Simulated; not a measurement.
# GaI3 (model cell, started as ReO3 type): phonon inputs changed

Wanted: the effect of changed and faulty phonon settings on GaI3 (model cell, started as ReO3 type).

Method: DFT PBEsol, scalar-relativistic, plane waves, PAW.

The structure was built from a prototype and need not be the compound's stable phase.

### 1. Set-up

It takes space group Pm-3m (No. 221, cubic). Conventional cell: a = 5.587 Å, b = 5.587 Å, c = 5.587 Å, α = 90.00°, β = 90.00°, γ = 90.00°. Nearest to Ga lie 6 I at 2.79 Å. Nearest to I lie 2 Ga at 2.79 Å. Farther neighbours and most contacts between anions are not listed.

### 2. Zone-centre response

The cell comes from relaxations at this level that are not shown. The zone centre is the only wavevector solved here; it holds the modes that light can see, as far as symmetry allows. No field response is asked, since the mesh shows no gap.

The input, input.yaml:

```yaml
crystal:
  lattice:
    - [5.5866885338, 0.0, 0.0]
    - [0.0, 5.5866885338, 0.0]
    - [0.0, 0.0, 5.5866885338]
  atoms:
    - { symbol: Ga, position: [0.0, 0.0, 0.0] }
    - { symbol: I, position: [0.5, 0.0, 0.0] }
    - { symbol: I, position: [0.0, 0.5, 0.0] }
    - { symbol: I, position: [0.0, 0.0, 0.5] }
kpoints:
  mp_grid: { grid: [8, 8, 8] }
hamiltonian:
  xc: pbesol
scf:
  occupations: { method: methfessel_paxton, width: 0.15 }
output:
  eigenvalues: true
phonons:
  method: dfpt
```

On the command line:

```sh
$ dft run input.yaml --threads 4 --pin off --max-ram 7168MiB --backend cpu --events-out ev --progress --plain --runs-dir out
```

Numbers of over 12 decimals in the logs are rounded to 6 here.

The log of the run:

```text
zone centre: on kpoints.mp_grid the ground state, and the responses unless they are solved on pairs of k-points, stand on 125 of the mesh's 512 k-points, reduced under 8 symmetry operations, with k and −k counted as one. Each operation leaves every solved displacement unchanged or reverses it
Engine: dft, aarch64-unknown-linux-gnu
Pseudopotentials: kind: paw
Pseudopotential: Ga, paw, valence charge 13, recommended cutoff 420 eV (normal), Ga.paw
Pseudopotential: I, paw, valence charge 17, recommended cutoff 420 eV (normal), I.paw
Functional definition: PBEsol
  exchange = pbesol_x
  correlation = pbesol_c
Crystal: 4 atoms, lattice volume = 174.367 Å³
Basis set: ecut = 420 eV, 3407 PW (Γ), exchange–correlation on 80×80×80 points (8 copies of the dense FFT grid, shifted against one another)
Bands: 39, of which v1, the nominal top of the filled ones, is band 32 counted from 1 (31 counted from 0)
Symmetry: 48 space group operations
k-points: 125 of 512 (irreducible under 8 space group operations)
Non-local potential: Ga, projectors of the file, l = 0: 2, l = 1: 2, l = 2: 3, l = 3: 1
Non-local potential: I, projectors of the file, l = 0: 2, l = 1: 2, l = 2: 2, l = 3: 2
PAW form: soft (Blöchl's): semilocal exchange-correlation on the pseudo side does not see the compensation charge
PAW frozen core: Ga, regenerated for the run's functional, and the local potential with it (the file was generated under x = pbe(κ = 0.804, μ = 0.219515), c = pbe(β = 0.066725))
PAW frozen core: I, regenerated for the run's functional, and the local potential with it (the file was generated under x = pbe(κ = 0.804, μ = 0.219515), c = pbe(β = 0.066725))
PAW one-centre angular grid: Ga, 590 points (default); XC on 64 Gauss nodes
PAW one-centre angular grid: I, 590 points (default); XC on 64 Gauss nodes
Initial density: superposition of atomic densities (neutral atoms: chi_scale 0, normalization atom), corrected by the library's trained network
Initial wavefunctions: pseudopotential atomic-orbital guess
Functional: x = pbesol(κ = 0.804, μ = 0.123457), c = pbesol(β = 0.046)
SCF iter   1: F=—  HF=-26040.561284 eV  |F-HF|=—  |Δ(HF+E_count)|=         —  Δρ=2.29e-3  dr2=8.70e-3  ethr=1.77e-3  ⟨swp⟩=8.0  Hψ=21945  notcnv=0  defer=57
preconditioner: auto → LDOS  [metal: Δε(μ)=0.029 eV  Ē_g=12.867 eV  σ=0.150 eV  W_gap=0.16  n_scr=32 (ndim 8)  ℏωp=16.4 eV  f_vac=0.264  D(μ)=4.13/eV (n_scr^D=26)  β→1.0]
SCF iter   2: F=—  HF=-26040.559105 eV  |F-HF|=—  |Δ(HF+E_count)|=   2.18e-3  S|Δr|=    0.00e0  Δρ=1.09e-3  dr2=2.07e-3  ethr=1.36e-5  ⟨swp⟩=2.0  Hψ=8123  notcnv=0  defer=69
SCF iter   3: F=—  HF=-26040.558402 eV  |F-HF|=—  |Δ(HF+E_count)|=   7.03e-4  S|Δr|=    0.00e0  Δρ=7.24e-4  dr2=5.91e-4  ethr=3.24e-6  ⟨swp⟩=2.0  Hψ=6586  notcnv=0  defer=69
SCF iter   4: F=—  HF=-26040.557927 eV  |F-HF|=—  |Δ(HF+E_count)|=   4.75e-4  S|Δr|=    0.00e0  Δρ=2.17e-4  dr2=7.11e-5  ethr=9.23e-7  ⟨swp⟩=2.0  Hψ=6096  notcnv=0  defer=69
SCF iter   5: F=—  HF=-26040.557891 eV  |F-HF|=—  |Δ(HF+E_count)|=   3.63e-5  S|Δr|=    0.00e0  Δρ=5.31e-5  dr2=5.23e-6  ethr=1.11e-7  ⟨swp⟩=2.0  Hψ=6620  notcnv=0  defer=69
SCF iter   6: F=—  HF=-26040.557890 eV  |F-HF|=—  |Δ(HF+E_count)|=   9.50e-7  S|Δr|=    0.00e0  Δρ=1.56e-5  dr2=3.96e-7  ethr=8.17e-9  ⟨swp⟩=2.0  Hψ=6613  notcnv=0  defer=69
SCF iter   7: F=—  HF=-26040.557889 eV  |F-HF|=—  |Δ(HF+E_count)|=   2.65e-7  S|Δr|=    0.00e0  Δρ=2.07e-6  dr2=6.00e-9  ethr=6.18e-10  ⟨swp⟩=2.0  Hψ=8658  notcnv=0  defer=69
SCF iter   8: F=—  HF=-26040.557889 eV  |F-HF|=—  |Δ(HF+E_count)|=   1.15e-9  S|Δr|=    0.00e0  Δρ=1.98e-7  dr2=8.21e-11  ethr=9.38e-12  ⟨swp⟩=3.0  Hψ=10315  notcnv=0  defer=69
SCF iter   9: F=-26040.557889 eV  HF=-26040.557889 eV  |F-HF|=1.46e-11  |Δ(HF+E_count)|=  6.18e-11  S|Δr|=    0.00e0  Δρ=3.14e-8  dr2=7.52e-13  ethr=1.00e-12  ⟨swp⟩=13.4  Hψ=26523  notcnv=0
SCF 1 converged in 9 iterations: F = -26040.557889 eV  dr2 = 7.52e-13
  greatest PAW one-centre occupation: 0.999 electrons in one spin orbital (limit 2), on the I atom at site 2 (counted from 0), in its partial waves of l = 2
DFPT response loops at Γ: preconditioner auto → none (partly filled bands, converged f_vac=0.259); β = 0.50; Broyden in place of MSR1
SCF converged after 9 iterations
Stability not checked: this state was not tested for a lower state beside it, because cold or Methfessel-Paxton smearing, or corrected tetrahedra, fill the levels in a way that the test cannot read (fill_not_monotonic; see scf.lower_state_search)
Free energy (F): -26040.557889 eV
Harris-Foulkes:  -26040.557889 eV  (|F-HF|=1.46e-11)
Internal energy: -26040.549334 eV  (E = F + TS)
E sigma→0 (E₀):  -26040.555751 eV
Entropy (-TS):   -0.008555 eV (-2.139 meV/atom)
Fermi energy:    3.299200 eV
--- Per-component energies (eV) ---
  E_band       = -1371.931114
  E_kinetic    = 681.653010
  E_local      = -9935.031427  (includes V_loc(G=0)·N_el)
  E_nonlocal   = 158.917484
  E_hartree    = 4911.856415
  E_xc         = -447.833973
  E_vxc        = -440.366806  (∫ρ·V_xc dr)
  E_paw        = -16158.329197  (= ΣΔE_a)
  E_vpaw       = -1660.816168  (= ΣTr[D̂ρ^β])
  E_aug_tail   = -0.000105  (compensation charges beyond the density's cutoff)
  E_ewald      = -5253.880945
  E_core_change = 2.099404  (= ΣΔE_core)
  E_smearing   = -0.008555  (= −TS)
  E_closure    = 0.000000  (closes the sum)
  Σ components = -26040.557889   (vs F -26040.557889, Δ=0.00e0)
--- Band table (eV; the first three rows and the last of 125) ---
  k-point 0: bands = [... 28 lower, 2.4815, 2.4815, 2.7297, 2.7297, 2.7297, 8.0986, 9.0620, 9.0620, ... 3 higher]
  k-point 1: bands = [... 28 lower, 2.4316, 2.4472, 2.6884, 2.6884, 2.7515, 8.2732, 9.0948, 9.2731, ... 3 higher]
  k-point 2: bands = [... 28 lower, 2.2587, 2.3671, 2.6470, 2.6470, 2.9693, 8.6957, 9.1801, 9.2535, ... 3 higher]
  k-point 124: bands = [... 28 lower, 2.2950, 3.4825, 3.4825, 3.4825, 5.9681, 5.9681, 5.9681, 6.7647, ... 3 higher]
--- Phonons (Γ-DFPT): 3 representative perturbations + reference, on 125 of 512 k-points (Σ response iterations 9) ---
  k mesh reduced under 8 symmetry operations, with k and −k counted as one. Each operation leaves every solved displacement unchanged or reverses it
  ASR residual: 3.752e-5 → 0.000e0 eV/Å²; symmetrization residual: 5.248e-6 eV/Å²
  ASR residual per site (eV/Å²): 2.10e-5 3.75e-5 3.75e-5 3.75e-5
  Γ frequencies (cm⁻¹): -57.62 -57.62 -57.62 0.00 0.00 0.00 9.20 9.20 9.20 105.68 105.68 105.68
  non-analytic LO–TO correction: not included (Born effective charges unavailable; polar crystals: no LO–TO splitting at Γ)
```

Wall time 1.9 min (4 threads of Arm Neoverse V2, shared host); peak memory 2.6 GiB; 5.6 min of CPU time.

Numbers from this step:

| Item | Value |
| --- | --- |
| volume per atom | 43.59 Å³ |
| gap on the k-mesh | 0 eV |
| sum-rule residual before enforcement | 3.75e-5 eV/Å² |
| point group | m-3m |
| highest optical mode at the zone centre (no LO-TO term) | 105.7 cm⁻¹ |
| lowest optical zone-centre mode | -57.62 cm⁻¹ |

Patterns of degenerate modes are one choice out of their space. Modes at Γ, with each element's share of the kinetic energy (negative means imaginary):

```csv
mode,frequency (cm⁻¹),symmetry,Ga %,I %
1,-57.6,T1u,63,37
2,-57.6,T1u,63,37
3,-57.6,T1u,63,37
4,0.0,acoustic,15,85
5,0.0,acoustic,15,85
6,0.0,acoustic,15,85
7,9.2,T2u,0,100
8,9.2,T2u,0,100
9,9.2,T2u,0,100
10,105.7,T1u,21,79
11,105.7,T1u,21,79
12,105.7,T1u,21,79
```

Displacements in mode 1 (-57.6 cm⁻¹), the largest set to 1:
```
Ga1  0.00  0.04  1.00
I2   0.00 -0.01 -0.37
I3   0.00  0.01 -0.37
I4   0.00 -0.01  0.20
```

Displacements in mode 12 (105.7 cm⁻¹), the largest set to 1:
```
Ga1  0.00 -0.01 -0.75
I2   0.00  0.00 -0.29
I3   0.00  0.01 -0.29
I4   0.00  0.00  1.00
```

Before it was imposed, the acoustic sum rule was missed by 3.8e-5 eV/Å². Small misses are needed for a sound result but don't prove that mesh and cutoff are converged. The lowest optical mode is imaginary, 57.6i cm⁻¹, so the energy falls along it.

### 3. Test: the unrelaxed cell

The change under test: the unrelaxed cell. Away from rest the second derivatives are not those of a minimum. Against the base run the input also has a 1×1×1 q mesh and a cap on SCF iterations.

The input, input.yaml:

```yaml
crystal:
  lattice:
    - [5.4708, 0.0, 0.0]
    - [0.0, 5.4708, 0.0]
    - [0.0, 0.0, 5.4708]
  atoms:
    - { symbol: Ga, position: [0.0, 0.0, 0.0] }
    - { symbol: I, position: [0.5, 0.0, 0.0] }
    - { symbol: I, position: [0.0, 0.5, 0.0] }
    - { symbol: I, position: [0.0, 0.0, 0.5] }
kpoints:
  mp_grid: { grid: [8, 8, 8] }
hamiltonian:
  xc: pbesol
scf:
  occupations: { method: methfessel_paxton, width: 0.15 }
  max_iter: 60
output:
  eigenvalues: true
phonons:
  method: dfpt
  qmesh: [1, 1, 1]
  temperatures: { t_max: 1000, t_step: 50 }
  qpath:
    path:
      - [[0.0, 0.0, 0.0], [0.0, 0.5, 0.0], [0.5, 0.5, 0.0], [0.0, 0.0, 0.0], [0.5, 0.5, 0.5], [0.0, 0.5, 0.0]]
      - [[0.5, 0.5, 0.5], [0.5, 0.5, 0.0]]
    npoints: 10
```

The log of the run:

```text
zone centre: on kpoints.mp_grid the ground state, and the responses unless they are solved on pairs of k-points, stand on 125 of the mesh's 512 k-points, reduced under 8 symmetry operations, with k and −k counted as one. Each operation leaves every solved displacement unchanged or reverses it
[... 7 set-up lines as in the run before ...]
Crystal: 4 atoms, lattice volume = 163.739 Å³
Basis set: ecut = 420 eV, 3191 PW (Γ), exchange–correlation on 80×80×80 points (8 copies of the dense FFT grid, shifted against one another)
Bands: 39, of which v1, the nominal top of the filled ones, is band 32 counted from 1 (31 counted from 0)
[... 1 set-up line as in the run before ...]
k-points: 125 of 512 (irreducible under 8 space group operations)
[... 10 set-up lines as in the run before ...]
SCF iter   1: F=—  HF=-26040.507123 eV  |F-HF|=—  |Δ(HF+E_count)|=         —  Δρ=2.67e-3  dr2=1.02e-2  ethr=1.77e-3  ⟨swp⟩=7.9  Hψ=22238  notcnv=0  defer=61
preconditioner: auto → LDOS  [metal: Δε(μ)=0.038 eV  Ē_g=13.044 eV  σ=0.150 eV  W_gap=0.21  n_scr=32 (ndim 8)  ℏωp=16.9 eV  f_vac=0.249  D(μ)=4.14/eV (n_scr^D=26)  β→1.0]
SCF iter   2: F=—  HF=-26040.505656 eV  |F-HF|=—  |Δ(HF+E_count)|=   1.47e-3  S|Δr|=    0.00e0  Δρ=1.62e-3  dr2=3.67e-3  ethr=1.60e-5  ⟨swp⟩=2.0  Hψ=8060  notcnv=0  defer=73
SCF iter   3: F=—  HF=-26040.503673 eV  |F-HF|=—  |Δ(HF+E_count)|=   1.98e-3  S|Δr|=    0.00e0  Δρ=7.16e-4  dr2=5.44e-4  ethr=5.74e-6  ⟨swp⟩=2.0  Hψ=6535  notcnv=0  defer=73
SCF iter   4: F=—  HF=-26040.503262 eV  |F-HF|=—  |Δ(HF+E_count)|=   4.11e-4  S|Δr|=    0.00e0  Δρ=1.45e-4  dr2=3.65e-5  ethr=8.50e-7  ⟨swp⟩=2.0  Hψ=6256  notcnv=0  defer=73
SCF iter   5: F=—  HF=-26040.503260 eV  |F-HF|=—  |Δ(HF+E_count)|=   1.51e-6  S|Δr|=    0.00e0  Δρ=3.05e-5  dr2=1.57e-6  ethr=5.70e-8  ⟨swp⟩=2.0  Hψ=6759  notcnv=0  defer=73
SCF iter   6: F=—  HF=-26040.503261 eV  |F-HF|=—  |Δ(HF+E_count)|=   5.48e-7  S|Δr|=    0.00e0  Δρ=1.01e-5  dr2=1.88e-7  ethr=2.46e-9  ⟨swp⟩=2.9  Hψ=8814  notcnv=0  defer=73
SCF iter   7: F=—  HF=-26040.503261 eV  |F-HF|=—  |Δ(HF+E_count)|=   8.99e-8  S|Δr|=    0.00e0  Δρ=1.52e-6  dr2=2.76e-9  ethr=2.94e-10  ⟨swp⟩=2.0  Hψ=8640  notcnv=0  defer=73
SCF iter   8: F=—  HF=-26040.503261 eV  |F-HF|=—  |Δ(HF+E_count)|=   3.17e-9  S|Δr|=    0.00e0  Δρ=1.85e-7  dr2=5.50e-11  ethr=4.31e-12  ⟨swp⟩=2.1  Hψ=8652  notcnv=0  defer=73
SCF iter   9: F=-26040.503261 eV  HF=-26040.503261 eV  |F-HF|=1.46e-11  |Δ(HF+E_count)|=  7.28e-11  S|Δr|=    0.00e0  Δρ=2.85e-8  dr2=5.34e-13  ethr=1.00e-12  ⟨swp⟩=13.4  Hψ=27478  notcnv=0
SCF 1 converged in 9 iterations: F = -26040.503261 eV  dr2 = 5.34e-13
[...]
phonons: the bands overlap, so this run is a metal and interpolates without the dipole-dipole term. If the crystal is really an insulator or semiconductor, its LO-TO splitting is missing
DFPT response loops at Γ: preconditioner auto → none (partly filled bands, converged f_vac=0.246); β = 0.50; Broyden in place of MSR1
```

Wall time 60 s (4 threads); peak memory 2.5 GiB.

The run was cut off at the time limit after its SCF cycle had converged; no result of it is taken.

The program's message: “Warning: RAYON”

The fault put into the input: phonons at the unrelaxed input cell.

### 4. Test: response accuracy low

The change under test: response accuracy low. The key sets when the response loops end. Against the base run the input also has a 1×1×1 q mesh.

Edit input.yaml of step 3 so:

```diff
@@ -2,5 +2,5 @@
   lattice:
-    - [5.4708, 0.0, 0.0]
-    - [0.0, 5.4708, 0.0]
-    - [0.0, 0.0, 5.4708]
+    - [5.5866885338, 0.0, 0.0]
+    - [0.0, 5.5866885338, 0.0]
+    - [0.0, 0.0, 5.5866885338]
   atoms:
@@ -16,3 +16,2 @@
   occupations: { method: methfessel_paxton, width: 0.15 }
-  max_iter: 60
 output:
@@ -28 +27,2 @@
     npoints: 10
+  response_accuracy: low
```

The log of the run:

```text
zone centre: on kpoints.mp_grid the ground state, and the responses unless they are solved on pairs of k-points, stand on 125 of the mesh's 512 k-points, reduced under 8 symmetry operations, with k and −k counted as one. Each operation leaves every solved displacement unchanged or reverses it
[... 7 set-up lines as in the run before ...]
Crystal: 4 atoms, lattice volume = 174.367 Å³
Basis set: ecut = 420 eV, 3407 PW (Γ), exchange–correlation on 80×80×80 points (8 copies of the dense FFT grid, shifted against one another)
Bands: 39, of which v1, the nominal top of the filled ones, is band 32 counted from 1 (31 counted from 0)
[... 1 set-up line as in the run before ...]
k-points: 125 of 512 (irreducible under 8 space group operations)
[... 10 set-up lines as in the run before ...]
SCF iter   1: F=—  HF=-26040.561284 eV  |F-HF|=—  |Δ(HF+E_count)|=         —  Δρ=2.29e-3  dr2=8.70e-3  ethr=1.77e-3  ⟨swp⟩=8.0  Hψ=21945  notcnv=0  defer=57
preconditioner: auto → LDOS  [metal: Δε(μ)=0.029 eV  Ē_g=12.867 eV  σ=0.150 eV  W_gap=0.16  n_scr=32 (ndim 8)  ℏωp=16.4 eV  f_vac=0.264  D(μ)=4.13/eV (n_scr^D=26)  β→1.0]
SCF iter   2: F=—  HF=-26040.559105 eV  |F-HF|=—  |Δ(HF+E_count)|=   2.18e-3  S|Δr|=    0.00e0  Δρ=1.09e-3  dr2=2.07e-3  ethr=1.36e-5  ⟨swp⟩=2.0  Hψ=8123  notcnv=0  defer=69
SCF iter   3: F=—  HF=-26040.558402 eV  |F-HF|=—  |Δ(HF+E_count)|=   7.03e-4  S|Δr|=    0.00e0  Δρ=7.24e-4  dr2=5.91e-4  ethr=3.24e-6  ⟨swp⟩=2.0  Hψ=6586  notcnv=0  defer=69
SCF iter   4: F=—  HF=-26040.557927 eV  |F-HF|=—  |Δ(HF+E_count)|=   4.75e-4  S|Δr|=    0.00e0  Δρ=2.17e-4  dr2=7.11e-5  ethr=9.23e-7  ⟨swp⟩=2.0  Hψ=6096  notcnv=0  defer=69
SCF iter   5: F=—  HF=-26040.557891 eV  |F-HF|=—  |Δ(HF+E_count)|=   3.63e-5  S|Δr|=    0.00e0  Δρ=5.31e-5  dr2=5.23e-6  ethr=1.11e-7  ⟨swp⟩=2.0  Hψ=6620  notcnv=0  defer=69
SCF iter   6: F=—  HF=-26040.557890 eV  |F-HF|=—  |Δ(HF+E_count)|=   9.50e-7  S|Δr|=    0.00e0  Δρ=1.56e-5  dr2=3.96e-7  ethr=8.17e-9  ⟨swp⟩=2.0  Hψ=6613  notcnv=0  defer=69
SCF iter   7: F=—  HF=-26040.557889 eV  |F-HF|=—  |Δ(HF+E_count)|=   2.65e-7  S|Δr|=    0.00e0  Δρ=2.07e-6  dr2=6.00e-9  ethr=6.18e-10  ⟨swp⟩=2.0  Hψ=8658  notcnv=0  defer=69
SCF iter   8: F=—  HF=-26040.557889 eV  |F-HF|=—  |Δ(HF+E_count)|=   1.15e-9  S|Δr|=    0.00e0  Δρ=1.98e-7  dr2=8.21e-11  ethr=9.38e-12  ⟨swp⟩=3.0  Hψ=10315  notcnv=0  defer=69
SCF iter   9: F=-26040.557889 eV  HF=-26040.557889 eV  |F-HF|=1.46e-11  |Δ(HF+E_count)|=  6.18e-11  S|Δr|=    0.00e0  Δρ=3.14e-8  dr2=7.52e-13  ethr=1.00e-12  ⟨swp⟩=13.4  Hψ=26523  notcnv=0
SCF 1 converged in 9 iterations: F = -26040.557889 eV  dr2 = 7.52e-13
[...]
phonons: the bands overlap, so this run is a metal and interpolates without the dipole-dipole term. If the crystal is really an insulator or semiconductor, its LO-TO splitting is missing
DFPT response loops at Γ: preconditioner auto → none (partly filled bands, converged f_vac=0.259); β = 0.50; Broyden in place of MSR1
```

Elapsed: 60 s, on 4 threads; peak memory 2.6 GiB.

The run was cut off at the time limit after its SCF cycle had converged; no result of it is taken.

The program's message: “Warning: RAYON”

### 5. Test: symmetry off

The change under test: symmetry off. The result should not change, only the cost.

input.yaml, the sections that differ from step 4:

```yaml
crystal:
  lattice:
    - [5.5866885338, 0.0, 0.0]
    - [0.0, 5.5866885338, 0.0]
    - [0.0, 0.0, 5.5866885338]
  atoms:
    - { symbol: Ga, position: [0.0, 0.0, 0.0] }
    - { symbol: I, position: [0.5, 0.0, 0.0] }
    - { symbol: I, position: [0.0, 0.5, 0.0] }
    - { symbol: I, position: [0.0, 0.0, 0.5] }
  symmetry: { detect: false }
phonons:
  method: dfpt
# kpoints, hamiltonian, scf, output: as in step 4
```

The log of the run:

```text
[... 7 set-up lines as in the run before ...]
Crystal: 4 atoms, lattice volume = 174.367 Å³
Basis set: ecut = 420 eV, 3407 PW (Γ), exchange–correlation on 80×80×80 points (8 copies of the dense FFT grid, shifted against one another)
Bands: 39, of which v1, the nominal top of the filled ones, is band 32 counted from 1 (31 counted from 0)
Symmetry: 1 space group operations
k-points: 260 of 512 (time reversal used)
[... 10 set-up lines as in the run before ...]
SCF iter   1: F=—  HF=-26040.561303 eV  |F-HF|=—  |Δ(HF+E_count)|=         —  Δρ=2.28e-3  dr2=8.69e-3  ethr=1.77e-3  ⟨swp⟩=8.0  Hψ=45455  notcnv=0  defer=130
preconditioner: auto → LDOS  [metal: Δε(μ)=0.029 eV  Ē_g=12.867 eV  σ=0.150 eV  W_gap=0.16  n_scr=32 (ndim 8)  ℏωp=16.4 eV  f_vac=0.264  D(μ)=4.13/eV (n_scr^D=26)  β→1.0]
SCF iter   2: F=—  HF=-26040.559086 eV  |F-HF|=—  |Δ(HF+E_count)|=   2.22e-3  S|Δr|=    0.00e0  Δρ=1.08e-3  dr2=2.05e-3  ethr=1.36e-5  ⟨swp⟩=2.0  Hψ=16845  notcnv=0  defer=150
SCF iter   3: F=—  HF=-26040.558405 eV  |F-HF|=—  |Δ(HF+E_count)|=   6.82e-4  S|Δr|=    0.00e0  Δρ=7.24e-4  dr2=5.90e-4  ethr=3.20e-6  ⟨swp⟩=2.0  Hψ=13723  notcnv=0  defer=150
SCF iter   4: F=—  HF=-26040.557929 eV  |F-HF|=—  |Δ(HF+E_count)|=   4.76e-4  S|Δr|=    0.00e0  Δρ=2.16e-4  dr2=7.03e-5  ethr=9.22e-7  ⟨swp⟩=2.0  Hψ=12739  notcnv=0  defer=150
SCF iter   5: F=—  HF=-26040.557893 eV  |F-HF|=—  |Δ(HF+E_count)|=   3.56e-5  S|Δr|=    0.00e0  Δρ=5.27e-5  dr2=5.19e-6  ethr=1.10e-7  ⟨swp⟩=2.0  Hψ=13779  notcnv=0  defer=150
SCF iter   6: F=—  HF=-26040.557890 eV  |F-HF|=—  |Δ(HF+E_count)|=   3.26e-6  S|Δr|=    0.00e0  Δρ=1.57e-5  dr2=3.98e-7  ethr=8.11e-9  ⟨swp⟩=2.0  Hψ=13785  notcnv=0  defer=150
SCF iter   7: F=—  HF=-26040.557889 eV  |F-HF|=—  |Δ(HF+E_count)|=   2.66e-7  S|Δr|=    0.00e0  Δρ=2.07e-6  dr2=6.09e-9  ethr=6.22e-10  ⟨swp⟩=2.0  Hψ=18033  notcnv=0  defer=150
SCF iter   8: F=—  HF=-26040.557889 eV  |F-HF|=—  |Δ(HF+E_count)|=   1.16e-9  S|Δr|=    0.00e0  Δρ=1.99e-7  dr2=8.25e-11  ethr=9.51e-12  ⟨swp⟩=3.0  Hψ=21508  notcnv=0  defer=150
SCF iter   9: F=-26040.557889 eV  HF=-26040.557889 eV  |F-HF|=7.28e-12  |Δ(HF+E_count)|=  6.55e-11  S|Δr|=    0.00e0  Δρ=4.36e-8  dr2=2.79e-12  ethr=1.00e-12  ⟨swp⟩=13.7  Hψ=55916  notcnv=0
SCF 1 converged in 9 iterations: F = -26040.557889 eV  dr2 = 2.79e-12
[...]
DFPT response loops at Γ: preconditioner auto → none (partly filled bands, converged f_vac=0.259); β = 0.50; Broyden in place of MSR1
```

It took 4 min on 4 threads; peak memory 4.4 GiB.

The run was cut off at the time limit after its SCF cycle had converged; no result of it is taken.

The program's message: “Warning: RAYON”

### 6. Summary of results

```yaml
highest_optical_mode_at_the_zone_centre_no_lo_to_term_base: 106 cm⁻¹
lowest_optical_zone_centre_mode_base: -57.6 cm⁻¹
```

**Reading.** With the unrelaxed cell the run was stopped at its time limit after 60 s, which says nothing on the setting. With response accuracy low the run was stopped at its time limit after 60 s, which says nothing on the setting. With symmetry off the run was stopped at its time limit after 242 s, which says nothing on the setting. The base run itself has imaginary modes: it ran to its end, but the structure is not a minimum. With no gap, or one that is small against the smearing, the frequencies hang on the k mesh and the smearing, most of all near Kohn anomalies. Spin-orbit coupling is left out, which can matter for the heavy elements here. The starting cell was built on a prototype and not taken from a measurement, so the phase need not exist. These are harmonic frequencies at zero temperature: anharmonic shifts, linewidths and thermal expansion are left out.

[Logs are printed without paths, hosts, clocks, repeated set-up lines and the standing remarks that a program may print on its own settings, such as how far it seeks lower states.]

[Hosts, paths, dates, database ids (printed as entryN), source tags and the programs' standing remarks are cut or masked in the printed files.]
